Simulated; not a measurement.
## Predicting a coupling of 1 ML Co on Pd(001), 1 substrate layers from a short series in in-plane strain

One exchange coupling of 1 ML Co on Pd(001), 1 substrate layers was computed for several values of in-plane strain. Fit a simple law to all rows but one, and predict the row left out.

Calculated with an electronic-structure code; PBE; plane-wave spin-polarised DFT, collinear, PAW, exchange couplings from one run's states; PAW set soft_1.

## Step 1: The starting structure

The cell holds 2 atoms: 1 Pd and 1 Co. Its edges and angles: a = 2.753 Å, b = 2.753 Å, c = 15.763 Å, α = 90.0°, β = 90.0°, γ = 90.0°. pseudomorphic film on a typed substrate lattice, hard-sphere layer spacings, unrelaxed, 14 A of vacuum. Vacuum lies along c.

## Step 2: The reference run

input.yaml

```yaml
crystal:
  lattice:
    - [2.752767, 0.0, 0.0]
    - [0.0, 2.752767, 0.0]
    - [0.0, 0.0, 15.763243]
  atoms:
    - { symbol: Pd, position: [0.0, 0.0, 0.444071] }
    - { symbol: Co, position: [0.5, 0.5, 0.555929], spin: 2.1 }
magnetization:
  spin_polarized: true
kpoints:
  mp_grid: { grid: [12, 12, 1] }
  band_path:
    path: [[0.0, 0.0, 0.0], [0.0, 0.5, 0.0], [0.5, 0.5, 0.0], [0.0, 0.0, 0.0]]
    npoints: 11
hamiltonian:
  xc: pbe
  pseudopotentials: { kind: paw, paw: { folder: soft_1 } }
scf:
  occupations: { method: fermi_dirac, width: 0.1 }
  lower_state_search: "off"
output:
  write_bands: true
  eigenstates:
    nscf_kmesh: { grid: [22, 22, 1] }
    top_band: c36
    exchange_couplings: { magnetic: [{ species: Co }] }
checkpoint:
  read: ground.run
```

The run is started by

```
$ dft run input.yaml --threads 4 --pin off --max-ram 8192MiB --backend cpu --events-out ev --progress --plain --runs-dir out
```

Numbers of over 12 decimals in the logs are rounded to 6 here.

Output:

```text
[...]
k-point 0 ↑: bands = [... 14 lower, -1.5218, -1.4822, -0.4025, -0.4025, -0.3481, -0.0761, 2.4703, 5.2042, ... 1 higher]
  k-point 1 ↑: bands = [... 14 lower, -1.5654, -1.4621, -0.5999, -0.3966, -0.1637, -0.1342, 2.7369, 5.3499, ... 1 higher]
  k-point 2 ↑: bands = [... 14 lower, -1.6670, -1.4258, -0.9522, -0.4196, -0.2451, 0.2727, 3.3878, 5.7777, ... 1 higher]
  k-point 27 ↓: bands = [... 14 lower, 0.4385, 1.0182, 1.0594, 1.2591, 4.9326, 4.9326, 9.1753, 9.7941, ... 1 higher]
[key lines of the parts left out:]
SCF converged after 3 iterations
Magnetization: 2.4128 μB (18.7064 up, 16.2936 down)
Free energy (F): -12097.148724 eV
Fermi energy:    0.572064 eV
```

Elapsed: 2.5 min, on 4 threads of Arm Neoverse V2, shared host; peak memory 1.6 GiB; 9.8 min of CPU time.

The state is ferromagnetic, the couplings are taken by the formula for constrained moments, and E = −Σ J_ij e_i·e_j over ordered pairs of unit vectors. The series follows the Co–Co pairs at 2.75 Å that are the strongest in this run. The other runs scale the plane of the sheet and the atoms with it by 1 + ε, without relaxing, and converge the same order anew.

## Step 3: The series

| strain ε (%) | J (meV) | mean-field temperature (K) | largest moment (μB) | cheapest rotation on the mesh | gap |
| --- | --- | --- | --- | --- | --- |
| -4 | 28.55 | 1061 | 2.08 | not negative | none |
| -2 | 26.58 | 1000 | 2.11 | not negative | none |
| -1 | ? | ? | ? | ? | ? |
| 0 | 24.65 | 936 | 2.14 | not negative | none |
| +1 | 23.71 | 903 | 2.15 | not negative | none |
| +2 | 22.78 | 869 | 2.16 | not negative | none |
| +4 | 20.87 | 797 | 2.18 | not negative | none |

The cheapest rotation is the lowest energy of a small turn of the moments; a negative one marks a state that is not the lowest by its couplings. Wanted: J at strain ε = -1 %.

## Step 4: The fit

J is a net of several terms, and no law is assured; as a first guess try a power of the distance, |J| ∝ d^(−n), a straight line of ln|J| against ln(1 + ε): ln|J| = a + b ln(1 + ε), with n = −b.

| x = ln(1 + ε) | y = ln\|J\| | x − x̄ | y − ȳ | fit |
| --- | --- | --- | --- | --- |
| -0.04082 | 3.352 | -0.0421 | 0.157 | 3.358 |
| -0.02020 | 3.280 | -0.0215 | 0.0857 | 3.278 |
| 0 | 3.205 | -0.00132 | 0.0103 | 3.200 |
| 0.009950 | 3.166 | 0.00863 | -0.0286 | 3.161 |
| 0.01980 | 3.126 | 0.0185 | -0.0686 | 3.123 |
| 0.03922 | 3.038 | 0.0379 | -0.156 | 3.047 |

With x̄ = 0.001325 and ȳ = 3.194, least squares gives b = Σ(x − x̄)(y − ȳ)/Σ(x − x̄)² = -3.888 and a = ȳ − b x̄ = 3.200. At x = -0.01005 the line gives y = 3.239, so J = 25.5 meV.

## Step 5: Results

```
J predicted by the fit                     : 25.5 meV
J of the withheld run                      : 25.6 meV
mean-field temperature of the withheld run : 968 K
largest moment of the withheld run         : 2.12 μB
its cheapest rotation and gap              : not negative, none
```

**Reading.** The fit predicts 25.5 meV, and the withheld run gave 25.6 meV: a miss of under 1 %. The line holds the rows used within 1 % of J. The mean exponent is n = 3.9; between neighbouring rows it runs from 3.5 to 4.5. In 7 of the 7 runs the program gave no Tyablikov temperature (low dimensional).

**Limits.** Computed site moments are counted inside spheres whose size follows the cell. Atoms were strained with the cell and not relaxed. Temperatures are mean-field values for classical spins, which lie above the model's own transition. Against total energies, these couplings put the other orders at 141 meV («antiferro q=(0,1/2,0) +−», self-consistent 165) and 213 meV («antiferro q=(1/2,1/2,0) +−», self-consistent 211) a magnetic atom above «ferro +» (free energies at a smearing of 0.1 eV; pairs out to 6.2 Å, the last 1 Å of which moves the sums by up to 16 meV; q in fractions of the reciprocal vectors of the smallest cell). The self-consistent state leaves out spin–orbit coupling, though moments sit on 4d or 5d atoms. The program's own search for lower states was off in the run that this rests on.

[Logs and program files are shortened in this print: banners, set-up blocks, solver, clock and traceback lines can be left out without a mark of their own.]

[Logs are printed without paths, hosts, clocks, repeated set-up lines and the standing remarks that a program may print on its own settings, such as how far it seeks lower states.]

[Hosts, paths, dates, database ids (printed as entryN), source tags and the programs' standing remarks are cut or masked in the printed files.]

[Where a cell is said to come from a database of computed structures, the database is the Materials Project.]
